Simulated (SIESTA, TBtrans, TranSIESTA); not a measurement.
**Green-function transport: 3 layers of Mo in Li(110), on the host's in-plane sites (relaxed at zero bias, lead layers held)**

Aim: how much does the transmission of 3 layers of Mo in Li(110), on the host's in-plane sites (relaxed at zero bias, lead layers held) hang on the level of theory, and what does each level cost? The current runs along the third cell vector; the first and last atoms are layers of the leads.

Program: SIESTA 5.4.2, TranSIESTA 5.4.2 and TBtrans 5.4.2. Level of theory: PBE, numerical atomic orbitals (DZP), PseudoDojo norm-conserving files converted to PSML; other levels are named step by step, in the first sound run; inputs show where later runs differ. Results are calculated unless marked as measured.

### Step 1. The structure

The cell holds 16 atoms: 13 Li and 3 Mo. Cell: a = 3.440 Å, b = 2.979 Å, c = 37.278 Å, α = 90.0°, β = 90.0°, γ = 54.7°. Regions: left electrode layer, 4 atoms (4 Li); scattering region, 8 atoms (5 Li and 3 Mo); right electrode layer, 4 atoms (4 Li). The structure's axis is c.

### Step 2. Relaxing the channel

Contact distances set the coupling to the leads, so they are relaxed before any transport step; the lead layers are held so that they stay copies of the electrode cell.

The input, RELAX.fdf:

```
SystemLabel RELAX
NumberOfAtoms 16
NumberOfSpecies 2
%block ChemicalSpeciesLabel
  1 3 Li
  2 42 Mo
%endblock ChemicalSpeciesLabel
LatticeConstant 1.0 Ang
%block LatticeVectors
  3.440000 0.000000 0.000000
  1.720000 2.432447 0.000000
  0.000000 0.000000 37.278352
%endblock LatticeVectors
AtomicCoordinatesFormat Ang
%block AtomicCoordinatesAndAtomicSpecies
  0.000000 0.000000 1.216224 1
  1.720000 0.000000 3.648671 1
  0.000000 0.000000 6.081118 1
  1.720000 0.000000 8.513566 1
  0.000000 0.000000 10.946013 1
  1.720000 0.000000 13.378460 1
  0.000000 0.000000 15.537440 2
  1.720000 0.000000 17.422952 2
  0.000000 0.000000 19.308465 2
  1.720000 0.000000 21.467444 1
  0.000000 0.000000 23.899892 1
  1.720000 0.000000 26.332339 1
  0.000000 0.000000 28.764786 1
  1.720000 0.000000 31.197234 1
  0.000000 0.000000 33.629681 1
  1.720000 0.000000 36.062128 1
%endblock AtomicCoordinatesAndAtomicSpecies
XC.Functional GGA
XC.Authors PBE
PAO.BasisSize DZP
PAO.EnergyShift 0.01 Ry
PAO.SplitNorm 0.15
Mesh.Cutoff 300 Ry
ElectronicTemperature 800 K
Spin non-polarized
MaxSCFIterations 100
SCF.MustConverge false
SCF.DM.Tolerance 0.0002
SCF.H.Tolerance 0.002 eV
SCF.Mixer.Method Pulay
SCF.Mixer.Weight 0.05
SCF.Mixer.History 10
WriteMullikenPop 1
PAO.Polarization.NonPerturbative true
%block kgrid.MonkhorstPack
  8 0 0 0.0
  0 10 0 0.0
  0 0 2 0.0
%endblock kgrid.MonkhorstPack
Diag.ParallelOverK true
MD.TypeOfRun Broyden
MD.Steps 40
MD.MaxForceTol 0.05 eV/Ang
MD.MaxDispl 0.15 Ang
Geometry.Must.Converge false
WriteForces true
WriteMDXmol true
%block Geometry.Constraints
  atom [1 -- 4]
  atom [13 -- 16]
%endblock Geometry.Constraints
```

The run is started by

```console
$ OMP_NUM_THREADS=1 mpirun -n 4 siesta RELAX.fdf > relax.out
```

Log:

```text
[set-up: chosen lines alone; mixer, timer, moment and ruler lines and repeats of a warning are left out throughout]
                           *  WELCOME TO SIESTA  *
reinit: Reading from file RELAX.fdf
reinit: System Label: RELAX
Semicore shell(s) with  2 electrons included in the valence for Li
Semicore shell(s) with  8 electrons included in the valence for Mo
%block PAO.Basis                 # Define Basis set
# WARNING: This information might be incomplete!
Li                    3                    # Species label, number of l-shells
 n=1   0   1                         # n, l, Nzeta
   2.447
   1.000
 n=2   0   2                         # n, l, Nzeta
   8.986      6.783
   1.000      1.000
 n=2   1   1                         # n, l, Nzeta
   8.986
   1.000
Mo                    5                    # Species label, number of l-shells
 n=4   0   1                         # n, l, Nzeta
   2.931
   1.000
 n=5   0   2                         # n, l, Nzeta
   7.780      5.825
   1.000      1.000
 n=4   1   1                         # n, l, Nzeta
   3.346
   1.000
 n=5   1   1                         # n, l, Nzeta
   7.780
   1.000
 n=4   2   2                         # n, l, Nzeta
   5.681      3.889
   1.000      1.000
%endblock PAO.Basis
siesta: System type = bulk
initatomlists: Number of atoms, orbitals, and projectors:     16   135   158
redata: Spin configuration                          = none
redata: Mesh Cutoff                                 =   300.0000 Ry
redata: Max. number of SCF Iter                     =      100
Total number of electrons:    81.000000
siesta: k-grid: Number of k-points = 93
  [ 1 -- 4 ]
  [ 13 -- 16 ]
                        Begin Broyden opt. move =      0
Attempting to read DM from file... Failed...
InitMesh: MESH = 30 x 30 x 400 = 360000
InitMesh: Mesh cutoff (required, used) =   300.000   315.296 Ry
[...]
iscf     Eharris(eV)        E_KS(eV)     FreeEng(eV)     dDmax    Ef(eV) dHmax(eV)
   scf:    1    -1751.573344    -6120.199276    -6120.340845  0.672767 -4.836097503.082540
   scf:    2    14943.629160    -2786.541336    -2786.586152  2.727254-21.750594819.431213
   scf:    3    -5335.609355    -4172.168325    -4172.249003  0.763986 -8.584326663.572580
   scf:    4    -3942.258185    -4057.876612    -4057.956465  0.064708 -9.127504675.234516
   scf:    5    -4141.776024    -4099.930823    -4100.010057  0.029715 -9.034556670.734381
   scf:    6    21234.945934    -1772.188407    -1772.322952  2.080967 -4.464802774.973776
   scf:    7    50656.522244    20492.646457    20492.580233 13.036213 -4.308513**********
   scf:    8    28942.549964    24557.009058    24556.952684  8.036318 -8.939356**********
   scf:    9    30181.583428    27295.644885    27295.600031 11.567829-16.070820**********
   scf:   10    29969.331112    28626.278807    28626.120081  4.573346-16.281999**********
   scf:   11    17392.188820    22766.027715    22765.972577 20.625302 -6.161506**********
   scf:   12    26411.641787    24557.657486    24557.600900  4.391422 -9.405110**********
[... 306 or more further cycles, with the geometry moves between them ...]
   scf:    7    -8274.596778    -8278.408885    -8278.544548  0.049306 -5.773433  4.958681
   scf:    8    -8278.153266    -8278.286874    -8278.422433  0.002265 -5.774711  5.982785
   scf:    9    -8278.652868    -8278.685317    -8278.821658  0.008567 -5.769540  0.267432
   scf:   10    -8278.252206    -8278.534443    -8278.671162  0.004896 -5.766438  3.687133
   scf:   11    -8278.530316    -8278.668338    -8278.804538  0.007340 -5.770772  1.254011
   scf:   12    -8278.687488    -8278.686142    -8278.822470  0.001644 -5.769735  0.057414
   scf:   13    -8278.686202    -8278.686176    -8278.822508  0.000264 -5.769632  0.031101
   scf:   14    -8278.686185    -8278.686193    -8278.822526  0.000297 -5.769510  0.019045
   scf:   15    -8278.686201    -8278.686205    -8278.822532  0.000267 -5.769478  0.017949
   scf:   16    -8278.686207    -8278.686207    -8278.822535  0.000017 -5.769469  0.004330
   scf:   17    -8278.686207    -8278.686207    -8278.822536  0.000015 -5.769471  0.002421
   scf:   18    -8278.686204    -8278.686206    -8278.822536  0.000055 -5.769510  0.001422
SCF Convergence by DM+H criterion
max |DM_out - DM_in|         :     0.0000547814
max |H_out - H_in|      (eV) :     0.0014215971
SCF cycle converged after 18 iterations
[...]
siesta: E_KS(eV) =            -8278.6862
[...]
Max    0.039913    constrained
[...]
outcoor: Relaxed atomic coordinates (Ang):
[...]
siesta: Final energy (eV):
siesta:  Band Struct. =   -2731.591613
siesta:       Kinetic =    3651.570024
siesta:       Hartree =   30255.897573
siesta:         Edftu =       0.000000
siesta:       Eso     =       0.000000
siesta:    Ext. field =       0.000000
siesta:         Exch. =   -1330.535461
siesta:         Corr. =     -96.343077
siesta:     Bulk bias =       0.000000
siesta:   Exch.-corr. =   -1426.878537
siesta:  Ion-electron =  -65269.384435
siesta:       Ion-ion =   24510.109169
siesta:       Ekinion =       0.000000
siesta: D3 dispersion =       0.000000
siesta:         Total =   -8278.686206
siesta:         Fermi =      -5.769510
[...]
WARNING: BASIS_ENTHALPY and BASIS_HARRIS_ENTHALPY files are deprecated. They will be removed in future releases.
[...]
Mulliken Atomic Populations:
Atom #   charge [q] valence [e]  Species
     1    -0.000871    3.000871  Li
     2    -0.000486    3.000486  Li
     3    -0.003166    3.003166  Li
     4    -0.000958    3.000958  Li
     5     0.026818    2.973182  Li
     6    -0.060483    3.060483  Li
     7     0.060038   13.939962  Mo
     8    -0.042066   14.042066  Mo
     9     0.059830   13.940170  Mo
    10    -0.060346    3.060346  Li
    11     0.027391    2.972609  Li
    12    -0.001224    3.001224  Li
    13    -0.003672    3.003672  Li
    14    -0.000405    3.000405  Li
    15    -0.000752    3.000752  Li
    16     0.000350    2.999650  Li
--------------------
 Total     0.000000
[...]
Job completed
Job completed
```

Wall time 7.1 min (4 MPI ranks of Intel Xeon Platinum 8488C (Sapphire Rapids), shared host); peak memory 0.97 GiB.

Relaxation path:

| step | energy less that of the first step (eV) |
| --- | --- |
| 1 | 0.0000 |
| 2 | -0.0260 |
| 3 | -0.0683 |
| 4 | -0.0419 |
| 5 | -0.0804 |
| 6 | -0.0745 |
| 7 | -0.0798 |
| 8 | -0.0784 |
| 9 | -0.0603 |
| 10 | -0.0815 |
| 11 | -0.0805 |
| 12 | -0.0765 |
| 13 | -0.0779 |
| 14 | -0.0806 |
| 15 | -0.0771 |
| 16 | -0.0727 |

The atoms that moved most (Å):

```csv
atom,dx,dy,dz,length
Mo7,0.000,0.000,-0.095,0.095
Mo9,0.000,0.000,0.094,0.094
Li10,0.000,0.000,0.084,0.084
Li6,0.000,0.000,-0.083,0.083
Li5,0.000,0.000,-0.030,0.030
Li11,0.000,0.000,0.024,0.024
Li12,0.000,0.000,-0.017,0.017
```

Final coordinates:

```xyz
16
Lattice="3.4400 0.0000 0.0000 1.7200 2.4324 0.0000 0.0000 0.0000 37.2784" Properties=species:S:1:pos:R:3 pbc="T T T"
Li    0.0000    0.0000    1.2162
Li    1.7200    0.0000    3.6487
Li    0.0000    0.0000    6.0811
Li    1.7200    0.0000    8.5136
Li    0.0000    0.0000   10.9156
Li    1.7200    0.0000   13.2951
Mo    0.0000    0.0000   15.4422
Mo    1.7200    0.0000   17.4218
Mo    0.0000    0.0000   19.4023
Li    1.7200    0.0000   21.5513
Li    0.0000    0.0000   23.9243
Li    1.7200    0.0000   26.3155
Li    0.0000    0.0000   28.7648
Li    1.7200    0.0000   31.1972
Li    0.0000    0.0000   33.6297
Li    1.7200    0.0000   36.0621
```

Numbers from this step:

| Property | Result |
| --- | --- |
| free energy | -8278.8225 eV |
| Fermi energy | -5.770 eV |
| orbitals | 135 |
| largest force component on a free atom | 0.03991 eV/Å |
| geometry steps | 17 |

The path lists 16 of the run's 17 geometries; the energy of the last one is missing from the table. From the first geometry to the last the energy changes by -0.0840 eV.

### Step 3. One principal layer of the lead

This step: PBE, numerical atomic orbitals (DZP), PseudoDojo norm-conserving files converted to PSML; periodic bulk run (SIESTA 5.4.2).

System of this step: principal layer of the lead. The cell holds 4 atoms: 4 Li. Cell: a = 3.440 Å, b = 2.979 Å, c = 9.730 Å, α = 90.0°, β = 90.0°, γ = 54.7°. The structure's axis is c.

The half-infinite leads enter through self-energies, which come from the Hamiltonian of one bulk principal layer. This run also gives the lead's Fermi level, to which the junction is matched.

The input, ELEC.fdf:

```
SystemLabel ELEC
NumberOfAtoms 4
NumberOfSpecies 2
%block ChemicalSpeciesLabel
  1 3 Li
  2 42 Mo
%endblock ChemicalSpeciesLabel
LatticeConstant 1.0 Ang
%block LatticeVectors
  3.440000 0.000000 0.000000
  1.720000 2.432447 0.000000
  0.000000 0.000000 9.729789
%endblock LatticeVectors
AtomicCoordinatesFormat Ang
%block AtomicCoordinatesAndAtomicSpecies
  0.000000 0.000000 1.216224 1
  1.720000 0.000000 3.648671 1
  0.000000 0.000000 6.081118 1
  1.720000 0.000000 8.513566 1
%endblock AtomicCoordinatesAndAtomicSpecies
XC.Functional GGA
XC.Authors PBE
PAO.BasisSize DZP
PAO.EnergyShift 0.01 Ry
PAO.SplitNorm 0.15
Mesh.Cutoff 300 Ry
ElectronicTemperature 300 K
Spin non-polarized
MaxSCFIterations 200
SCF.MustConverge true
SCF.DM.Tolerance 0.0001
SCF.H.Tolerance 0.001 eV
SCF.Mixer.Method Pulay
SCF.Mixer.Weight 0.05
SCF.Mixer.History 10
WriteMullikenPop 1
PAO.Polarization.NonPerturbative true
%block kgrid.MonkhorstPack
  8 0 0 0.0
  0 10 0 0.0
  0 0 10 0.0
%endblock kgrid.MonkhorstPack
Diag.ParallelOverK true
TS.HS.Save true
TS.DE.Save true
```

The run is started by

```console
$ OMP_NUM_THREADS=1 mpirun -n 4 siesta ELEC.fdf > dzp.lead.out
```

Log:

```text
[set-up: chosen lines alone; mixer, timer, moment and ruler lines and repeats of a warning are left out throughout]
                           *  WELCOME TO SIESTA  *
reinit: Reading from file ELEC.fdf
reinit: System Label: ELEC
Semicore shell(s) with  2 electrons included in the valence for Li
Semicore shell(s) with  8 electrons included in the valence for Mo
%block PAO.Basis                 # Define Basis set
# WARNING: This information might be incomplete!
Li                    3                    # Species label, number of l-shells
 n=1   0   1                         # n, l, Nzeta
   2.447
   1.000
 n=2   0   2                         # n, l, Nzeta
   8.986      6.783
   1.000      1.000
 n=2   1   1                         # n, l, Nzeta
   8.986
   1.000
Mo                    5                    # Species label, number of l-shells
 n=4   0   1                         # n, l, Nzeta
   2.931
   1.000
 n=5   0   2                         # n, l, Nzeta
   7.780      5.825
   1.000      1.000
 n=4   1   1                         # n, l, Nzeta
   3.346
   1.000
 n=5   1   1                         # n, l, Nzeta
   7.780
   1.000
 n=4   2   2                         # n, l, Nzeta
   5.681      3.889
   1.000      1.000
%endblock PAO.Basis
siesta: System type = bulk
initatomlists: Number of atoms, orbitals, and projectors:      4    24    32
redata: Spin configuration                          = none
redata: Mesh Cutoff                                 =   300.0000 Ry
redata: Max. number of SCF Iter                     =      200
Total number of electrons:    12.000000
siesta: k-grid: Number of k-points = 449
Attempting to read DM from file... Failed...
InitMesh: MESH = 30 x 30 x 108 = 97200
InitMesh: Mesh cutoff (required, used) =   300.000   315.296 Ry
[...]
iscf     Eharris(eV)        E_KS(eV)     FreeEng(eV)     dDmax    Ef(eV) dHmax(eV)
   scf:    1     -775.497013     -783.423222     -783.427699  0.743180 -6.049094  0.388441
   scf:    2     -783.423380     -783.423301     -783.427776  0.000385 -6.049875  0.367870
   scf:    3     -783.424665     -783.424002     -783.428442  0.006982 -6.063869  0.000390
   scf:    4     -783.424003     -783.424002     -783.428442  0.000119 -6.064103  0.001370
   scf:    5     -783.424002     -783.424002     -783.428442  0.000084 -6.064112  0.002562
   scf:    6     -783.424002     -783.424002     -783.428442  0.000045 -6.064153  0.000217
SCF Convergence by DM+H criterion
max |DM_out - DM_in|         :     0.0000447918
max |H_out - H_in|      (eV) :     0.0002166622
SCF cycle converged after 6 iterations
[...]
siesta: E_KS(eV) =             -783.4240
[...]
Max    0.000001    constrained
[...]
siesta: Final energy (eV):
siesta:  Band Struct. =    -450.786847
siesta:       Kinetic =     568.481640
siesta:       Hartree =     195.380413
siesta:         Edftu =       0.000000
siesta:       Eso     =       0.000000
siesta:    Ext. field =       0.000000
siesta:         Exch. =    -171.629953
siesta:         Corr. =     -10.054896
siesta:     Bulk bias =       0.000000
siesta:   Exch.-corr. =    -181.684849
siesta:  Ion-electron =   -1176.447125
siesta:       Ion-ion =    -189.154082
siesta:       Ekinion =       0.000000
siesta: D3 dispersion =       0.000000
siesta:         Total =    -783.424002
siesta:         Fermi =      -6.064153
[...]
WARNING: BASIS_ENTHALPY and BASIS_HARRIS_ENTHALPY files are deprecated. They will be removed in future releases.
[...]
Mulliken Atomic Populations:
Atom #   charge [q] valence [e]  Species
     1     0.000000    3.000000  Li
     2    -0.000000    3.000000  Li
     3    -0.000000    3.000000  Li
     4     0.000000    3.000000  Li
--------------------
 Total    -0.000000
[...]
Job completed
Job completed
```

It took 4.2 s on 4 MPI ranks; peak memory 0.75 GiB.

This step gave:

```yaml
free_energy: -783.4284 eV
fermi_energy: -6.064 eV
orbitals: 24
largest_coupling_past_the_next_principal_layer: 0 eV
```

SIESTA lists orbital radii in bohr. The longest on the lead's atoms, 8.99 bohr, is 4.76 Å, so two such orbitals overlap up to 9.51 Å; the nearest atoms of layers two apart are 12.28 Å apart. The projectors of the pseudopotentials let the Hamiltonian reach a little farther than the overlap.

A principal layer may touch only the next one. The stored Hamiltonian has no element past the next layer.

(Part 1 of 4 ends here.)

[Logs are printed without paths, hosts, clocks, repeated set-up lines and the standing remarks that a program may print on its own settings, such as how far it seeks lower states.]

[Hosts, paths, dates, database ids (printed as entryN), source tags and the programs' standing remarks are cut or masked in the printed files.]

[The hand estimate by Mott's formula is printed only where it lies within 25 % of the full integral.]
